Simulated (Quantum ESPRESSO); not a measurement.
# Si (6H polytype, cell built by hand): band edges, effective masses and transport, part 3 of 7

How do electrons and holes move in Si (6H polytype, cell built by hand)? Find the band edges, their curvature and the transport coefficients against doping.

Quantum ESPRESSO 7.5; DFT PBEsol, scalar-relativistic, plane waves, GBRV ultrasoft pseudopotentials.

So far, gap on the ground-state mesh (eV): step 2 (a first look on a coarse mesh) 0.449; step 3 (relaxing the structure) 0.465. The relaxed cell has a = 3.835, c = 18.857 Å (conventional setting).

This is not the structure that Si takes at ambient pressure and room temperature (diamond type); it is a model or a phase of other conditions.

## 4. Ground state

The self-consistent density of the unstrained cell, on which its band runs build.

The input, scf.in:

```
 &control
    calculation='scf',
    prefix='x',
    outdir='./tmp',
    pseudo_dir='./pseudo',
    tprnfor=.true.,
    tstress=.true.,
 /
 &system
    ibrav=0,
    nat=12,
    ntyp=1,
    ecutwfc=40.0,
    ecutrho=240.0,
    occupations='fixed',
    nbnd=26,
 /
 &electrons
    conv_thr=1.0d-12,
    mixing_beta=0.7,
    electron_maxstep=100,
 /
ATOMIC_SPECIES
 Si     28.0850  Si.upf
CELL_PARAMETERS angstrom
     3.834985498    0.000000000    0.000000000
    -1.917492749    3.321194864    0.000000000
     0.000000000    0.000000000   18.856666683
ATOMIC_POSITIONS crystal
 Si     0.000000000   0.000000000   0.687181214
 Si     0.333333333   0.666666667   0.854600798
 Si     0.666666667   0.333333333   0.020801459
 Si     0.000000000   0.000000000   0.187181214
 Si     0.666666667   0.333333333   0.354600798
 Si     0.333333333   0.666666667   0.520801459
 Si     0.000000000   0.000000000   0.812818786
 Si     0.333333333   0.666666667   0.979198541
 Si     0.666666667   0.333333333   0.145399202
 Si     0.000000000   0.000000000   0.312818786
 Si     0.666666667   0.333333333   0.479198541
 Si     0.333333333   0.666666667   0.645399202
K_POINTS automatic
 9 9 2 0 0 0
```

On the command line:

```
OMP_NUM_THREADS=1 mpirun -n 4 pw.x -nk 4 -in scf.in > scf.out
```

Log:

```text
[banner, memory and clock lines left out]
Program PWSCF v.7.5

     Message from routine setup:
     using ibrav=0 with symmetry is DISCOURAGED, use correct ibrav instead

     G-vector sticks info

     bravais-lattice index     =            0
     lattice parameter (alat)  =       7.2471  a.u.
     unit-cell volume          =    1620.7634 (a.u.)^3
     number of atoms/cell      =           12
     number of atomic types    =            1
     number of electrons       =        48.00
     number of Kohn-Sham states=           26
     kinetic-energy cutoff     =      40.0000  Ry
     charge density cutoff     =     240.0000  Ry
     scf convergence threshold =      1.0E-12
     mixing beta               =       0.7000
     number of iterations used =            8  plain     mixing
     Exchange-correlation= SLA  PW   PSX  PSC
                           (   1   4  10   8   0   0   0)

     celldm(1)=   7.247072  celldm(2)=   0.000000  celldm(3)=   0.000000
     celldm(4)=   0.000000  celldm(5)=   0.000000  celldm(6)=   0.000000

     crystal axes: (cart. coord. in units of alat)
               a(1) = (   1.000000   0.000000   0.000000 )
               a(2) = (  -0.500000   0.866025   0.000000 )
               a(3) = (   0.000000   0.000000   4.917011 )

     reciprocal axes: (cart. coord. in units 2 pi/alat)
               b(1) = (  1.000000  0.577350 -0.000000 )
               b(2) = (  0.000000  1.154701  0.000000 )
               b(3) = (  0.000000 -0.000000  0.203376 )

     PseudoPot. # 1 for Si read from file:
     ./pseudo/Si.upf
     Pseudo is Ultrasoft + core correction, Zval =  4.0
     Using radial grid of  899 points,  6 beta functions with:
                l(1) =   0
                l(2) =   0
                l(3) =   1
                l(4) =   1
                l(5) =   2
                l(6) =   2
     Q(r) pseudized with  8 coefficients,  rinner =    0.900   0.900   0.900
                                                       0.900   0.900

     atomic species   valence    mass     pseudopotential
     Si                4.00    28.08500     Si( 1.00)

     24 Sym. Ops., with inversion, found (12 have fractional translation)

   Cartesian axes

     site n.     atom                  positions (alat units)
         1        Si     tau(   1) = (   0.0000000   0.0000000   3.3788777  )
         2        Si     tau(   2) = (  -0.0000000   0.5773503   4.2020817  )
         3        Si     tau(   3) = (   0.5000000   0.2886751   0.1022810  )
         4        Si     tau(   4) = (   0.0000000   0.0000000   0.9203721  )
         5        Si     tau(   5) = (   0.5000000   0.2886751   1.7435761  )
         6        Si     tau(   6) = (  -0.0000000   0.5773503   2.5607866  )
         7        Si     tau(   7) = (   0.0000000   0.0000000   3.9966391  )
         8        Si     tau(   8) = (  -0.0000000   0.5773503   4.8147302  )
         9        Si     tau(   9) = (   0.5000000   0.2886751   0.7149295  )
        10        Si     tau(  10) = (   0.0000000   0.0000000   1.5381335  )
        11        Si     tau(  11) = (   0.5000000   0.2886751   2.3562246  )
        12        Si     tau(  12) = (  -0.0000000   0.5773503   3.1734351  )

     number of k points=    24
                       cart. coord. in units 2pi/alat
        k(    1) = (   0.0000000   0.0000000   0.0000000), wk =   0.0123457
        k(    2) = (   0.0000000   0.0000000  -0.1016878), wk =   0.0123457
        k(    3) = (   0.0000000   0.1283001   0.0000000), wk =   0.0740741
        k(    4) = (   0.0000000   0.1283001  -0.1016878), wk =   0.0740741
        k(    5) = (   0.0000000   0.2566001   0.0000000), wk =   0.0740741
        k(    6) = (   0.0000000   0.2566001  -0.1016878), wk =   0.0740741
        k(    7) = (   0.0000000   0.3849002   0.0000000), wk =   0.0740741
        k(    8) = (   0.0000000   0.3849002  -0.1016878), wk =   0.0740741
        k(    9) = (   0.0000000   0.5132002   0.0000000), wk =   0.0740741
        k(   10) = (   0.0000000   0.5132002  -0.1016878), wk =   0.0740741
        k(   11) = (   0.1111111   0.1924501   0.0000000), wk =   0.0740741
        k(   12) = (   0.1111111   0.1924501  -0.1016878), wk =   0.0740741
        k(   13) = (   0.1111111   0.3207501   0.0000000), wk =   0.1481481
        k(   14) = (   0.1111111   0.3207501  -0.1016878), wk =   0.1481481
        k(   15) = (   0.1111111   0.4490502   0.0000000), wk =   0.1481481
        k(   16) = (   0.1111111   0.4490502  -0.1016878), wk =   0.1481481
        k(   17) = (   0.1111111   0.5773503   0.0000000), wk =   0.0740741
        k(   18) = (   0.1111111   0.5773503  -0.1016878), wk =   0.0740741
        k(   19) = (   0.2222222   0.3849002   0.0000000), wk =   0.0740741
        k(   20) = (   0.2222222   0.3849002  -0.1016878), wk =   0.0740741
        k(   21) = (   0.2222222   0.5132002   0.0000000), wk =   0.1481481
        k(   22) = (   0.2222222   0.5132002  -0.1016878), wk =   0.1481481
        k(   23) = (   0.3333333   0.5773503   0.0000000), wk =   0.0246914
        k(   24) = (   0.3333333   0.5773503  -0.1016878), wk =   0.0246914

     Dense  grid:   101581 G-vectors     FFT dimensions: (  36,  36, 180)

     Smooth grid:    55505 G-vectors     FFT dimensions: (  30,  30, 144)

     Initial potential from superposition of free atoms

     starting charge      47.9922, renormalised to      48.0000
     Starting wfcs are   48 randomized atomic wfcs

     per-process dynamical memory:    96.7 Mb

     Self-consistent Calculation

     iteration #  1     ecut=    40.00 Ry     beta= 0.70
     Davidson diagonalization with overlap
     ethr =  1.00E-02,  avg # of iterations =  2.4

     Threshold (ethr) on eigenvalues was too large:
     Diagonalizing with lowered threshold

     Davidson diagonalization with overlap
     ethr =  6.30E-04,  avg # of iterations =  1.1

     total energy              =    -114.70057386 Ry
     estimated scf accuracy    <       0.32535484 Ry

     iteration #  2     ecut=    40.00 Ry     beta= 0.70
     Davidson diagonalization with overlap
     ethr =  6.78E-04,  avg # of iterations =  1.0

     total energy              =    -114.71555441 Ry
     estimated scf accuracy    <       0.01192956 Ry

     iteration #  3     ecut=    40.00 Ry     beta= 0.70
     Davidson diagonalization with overlap
     ethr =  2.49E-05,  avg # of iterations =  7.4

     total energy              =    -114.71776613 Ry
     estimated scf accuracy    <       0.00153224 Ry

     iteration #  4     ecut=    40.00 Ry     beta= 0.70
     Davidson diagonalization with overlap
     ethr =  3.19E-06,  avg # of iterations =  6.4

[...]
estimated scf accuracy    <       0.00002890 Ry

     iteration #  7     ecut=    40.00 Ry     beta= 0.70
     Davidson diagonalization with overlap
     ethr =  8.83E-09,  avg # of iterations =  2.8

     total energy              =    -114.71870525 Ry
     estimated scf accuracy    <       0.00000409 Ry

     iteration #  8     ecut=    40.00 Ry     beta= 0.70
     Davidson diagonalization with overlap
     ethr =  8.52E-09,  avg # of iterations =  2.0

     total energy              =    -114.71870613 Ry
     estimated scf accuracy    <       0.00000004 Ry

     iteration #  9     ecut=    40.00 Ry     beta= 0.70
     Davidson diagonalization with overlap
     ethr =  9.16E-11,  avg # of iterations =  4.4

     total energy              =    -114.71870614 Ry
     estimated scf accuracy    <       0.00000003 Ry

     iteration # 10     ecut=    40.00 Ry     beta= 0.70
     Davidson diagonalization with overlap
     ethr =  5.94E-11,  avg # of iterations =  2.0

     total energy              =    -114.71870614 Ry
     estimated scf accuracy    <          4.9E-09 Ry

     iteration # 11     ecut=    40.00 Ry     beta= 0.70
     Davidson diagonalization with overlap
     ethr =  1.02E-11,  avg # of iterations =  2.4

     total energy              =    -114.71870615 Ry
     estimated scf accuracy    <          2.0E-11 Ry

     iteration # 12     ecut=    40.00 Ry     beta= 0.70
     Davidson diagonalization with overlap
     ethr =  1.00E-13,  avg # of iterations =  5.1

     total energy              =    -114.71870615 Ry
     estimated scf accuracy    <          1.1E-10 Ry

     iteration # 13     ecut=    40.00 Ry     beta= 0.70
     Davidson diagonalization with overlap
     ethr =  1.00E-13,  avg # of iterations =  2.2

     End of self-consistent calculation

          k = 0.0000 0.0000 0.0000 (  6941 PWs)   bands (ev):

    -5.8463  -5.4917  -5.4777  -4.4701  -4.4651  -3.5088  -0.8683   0.7603
     0.7820   3.7218   3.7313   4.9132   4.9132   5.1004   5.1004   5.1816
     5.1816   5.6918   5.6918   5.8047   5.8047   6.1200   6.2288   6.2288
     7.5112   7.6818

          k = 0.0000 0.0000-0.1017 (  6984 PWs)   bands (ev):

    -5.7552  -5.7552  -5.0457  -5.0457  -3.8450  -3.8450  -0.3608  -0.3608
     2.1793   2.1793   4.9692   4.9692   4.9692   4.9692   5.2528   5.2528
     5.4100   5.4100   5.4100   5.4100   6.0787   6.0787   6.0787   6.0787
     7.5720   7.5720

          k = 0.0000 0.1283 0.0000 (  6957 PWs)   bands (ev):

    -5.7020  -5.3481  -5.3347  -4.3281  -4.3239  -3.3638  -0.7931   0.8115
     0.8338   3.5851   3.5903   3.8283   4.1102   4.1806   4.5872   4.8304
     4.8651   4.8663   4.9643   5.2810   5.4951   5.5604   5.9055   6.0389
     8.0593   8.1021

          k = 0.0000 0.1283-0.1017 (  6930 PWs)   bands (ev):

    -5.6111  -5.6111  -4.9033  -4.9033  -3.7025  -3.7025  -0.2891  -0.2891
     2.1800   2.1800   3.9013   3.9013   4.4222   4.4222   4.6535   4.6535
     4.8569   4.8569   5.1528   5.1528   5.5158   5.5158   5.8811   5.8811
     8.0467   8.0467

          k = 0.0000 0.2566 0.0000 (  6933 PWs)   bands (ev):

    -5.2755  -4.9240  -4.9131  -3.9113  -3.9104  -2.9362  -0.6679   0.7693
     0.7740   2.3083   2.3550   2.4251   2.9859   3.0537   3.4710   4.0209
     4.2569   4.3055   4.3078   4.5114   5.0406   5.0606   5.3750   5.6033
     7.3459   7.7187

          k = 0.0000 0.2566-0.1017 (  6932 PWs)   bands (ev):

    -5.1856  -5.1856  -4.4845  -4.4845  -3.2847  -3.2847  -0.1927  -0.1927
[...]
7.4714   7.4714

          k = 0.0000 0.3849 0.0000 (  6912 PWs)   bands (ev):

[...]
6.8056   7.1964

          k = 0.0000 0.3849-0.1017 (  6912 PWs)   bands (ev):

[...]
7.0214   7.0214

          k = 0.0000 0.5132 0.0000 (  6928 PWs)   bands (ev):

[...]
6.6937   7.1212

          k = 0.0000 0.5132-0.1017 (  6934 PWs)   bands (ev):

[...]
6.8037   6.8037

          k = 0.1111 0.1925 0.0000 (  6941 PWs)   bands (ev):

[...]
8.2080   8.5708

          k = 0.1111 0.1925-0.1017 (  6952 PWs)   bands (ev):

[...]
8.3340   8.3340

          k = 0.1111 0.3208 0.0000 (  6915 PWs)   bands (ev):

[...]
7.6500   8.0298

          k = 0.1111 0.3208-0.1017 (  6922 PWs)   bands (ev):

[...]
7.9055   7.9055

          k = 0.1111 0.4491 0.0000 (  6912 PWs)   bands (ev):

[...]
7.3203   7.7354

          k = 0.1111 0.4491-0.1017 (  6930 PWs)   bands (ev):

[...]
7.5569   7.5569

          k = 0.1111 0.5774 0.0000 (  6922 PWs)   bands (ev):

[...]
7.3311   7.6459

          k = 0.1111 0.5774-0.1017 (  6914 PWs)   bands (ev):

[...]
7.3875   7.3875

          k = 0.2222 0.3849 0.0000 (  6927 PWs)   bands (ev):

[...]
7.9329   8.0556

          k = 0.2222 0.3849-0.1017 (  6908 PWs)   bands (ev):

[...]
7.8427   7.8427

          k = 0.2222 0.5132 0.0000 (  6924 PWs)   bands (ev):

[...]
7.4330   7.8372

          k = 0.2222 0.5132-0.1017 (  6924 PWs)   bands (ev):

[...]
-0.6308  -0.6308   0.0504   0.0504   1.8695   1.8695   2.1598   2.1598
     2.6104   2.6104   3.0919   3.0919   3.8085   3.8085   4.2630   4.2630
     7.7061   7.7061

          k = 0.3333 0.5774 0.0000 (  6879 PWs)   bands (ev):

    -2.6350  -2.6350  -2.5279  -2.5170  -2.4868  -2.4868  -0.8647  -0.8647
    -0.7236  -0.6473  -0.4364  -0.4364   1.4659   1.4659   1.6720   2.0776
     2.3409   2.3409   3.1772   3.1772   3.3572   4.0203   4.0987   4.0987
     7.5709   7.5833

          k = 0.3333 0.5774-0.1017 (  6942 PWs)   bands (ev):

    -2.6348  -2.6348  -2.5225  -2.5225  -2.4870  -2.4870  -0.8619  -0.8619
    -0.6864  -0.6864  -0.4416  -0.4416   1.5037   1.5037   1.8489   1.8489
     2.2281   2.2281   3.3785   3.3785   3.7017   3.7017   3.9463   3.9463
     7.9768   7.9768

     highest occupied, lowest unoccupied level (ev):     6.2288    6.6937

!    total energy              =    -114.71870615 Ry
     estimated scf accuracy    <          1.6E-13 Ry

     The total energy is the sum of the following terms:
     one-electron contribution =      30.58299438 Ry
     hartree contribution      =       6.60319273 Ry
     xc contribution           =     -51.16274630 Ry
     ewald contribution        =    -100.74214696 Ry

     convergence has been achieved in  13 iterations

     Forces acting on atoms (cartesian axes, Ry/au):

     atom    1 type  1   force =     0.00000000   -0.00000000   -0.00001780
     atom    2 type  1   force =     0.00000000    0.00000000    0.00000429
     atom    3 type  1   force =     0.00000000    0.00000000   -0.00001291
     atom    4 type  1   force =     0.00000000   -0.00000000   -0.00001780
     atom    5 type  1   force =    -0.00000000   -0.00000000    0.00000429
     atom    6 type  1   force =    -0.00000000   -0.00000000   -0.00001291
     atom    7 type  1   force =     0.00000000   -0.00000000    0.00001780
     atom    8 type  1   force =    -0.00000000   -0.00000000    0.00001291
     atom    9 type  1   force =     0.00000000    0.00000000   -0.00000429
     atom   10 type  1   force =     0.00000000    0.00000000    0.00001780
     atom   11 type  1   force =     0.00000000    0.00000000    0.00001291
     atom   12 type  1   force =     0.00000000    0.00000000   -0.00000429

     Total force =     0.000045     Total SCF correction =     0.000001

     Computing stress (Cartesian axis) and pressure

          total   stress  (Ry/bohr**3)                   (kbar)     P=       -0.00
   0.00000007  -0.00000000  -0.00000000            0.01       -0.00       -0.00
   0.00000000   0.00000007  -0.00000000            0.00        0.01       -0.00
   0.00000000   0.00000000  -0.00000015            0.00        0.00       -0.02

     XML data file, charge density, pseudopotentials, collected wavefunctions
```

The job ended after 53 s (4 MPI ranks of Arm Neoverse V1, shared host; peak memory 0.21 GiB; 3.5 min of CPU time).

At this level the gap is 0.46 eV on the k-mesh of the self-consistent run, which can miss the band edges.

[end of part 3 of 7]

[Launcher and loader lines and one remark on files are left out of these logs.]

[Logs are printed without paths, hosts, clocks, repeated set-up lines and the standing remarks that a program may print on its own settings, such as how far it seeks lower states.]

[Hosts, paths, dates, database ids (printed as entryN), source tags and the programs' standing remarks are cut or masked in the printed files.]
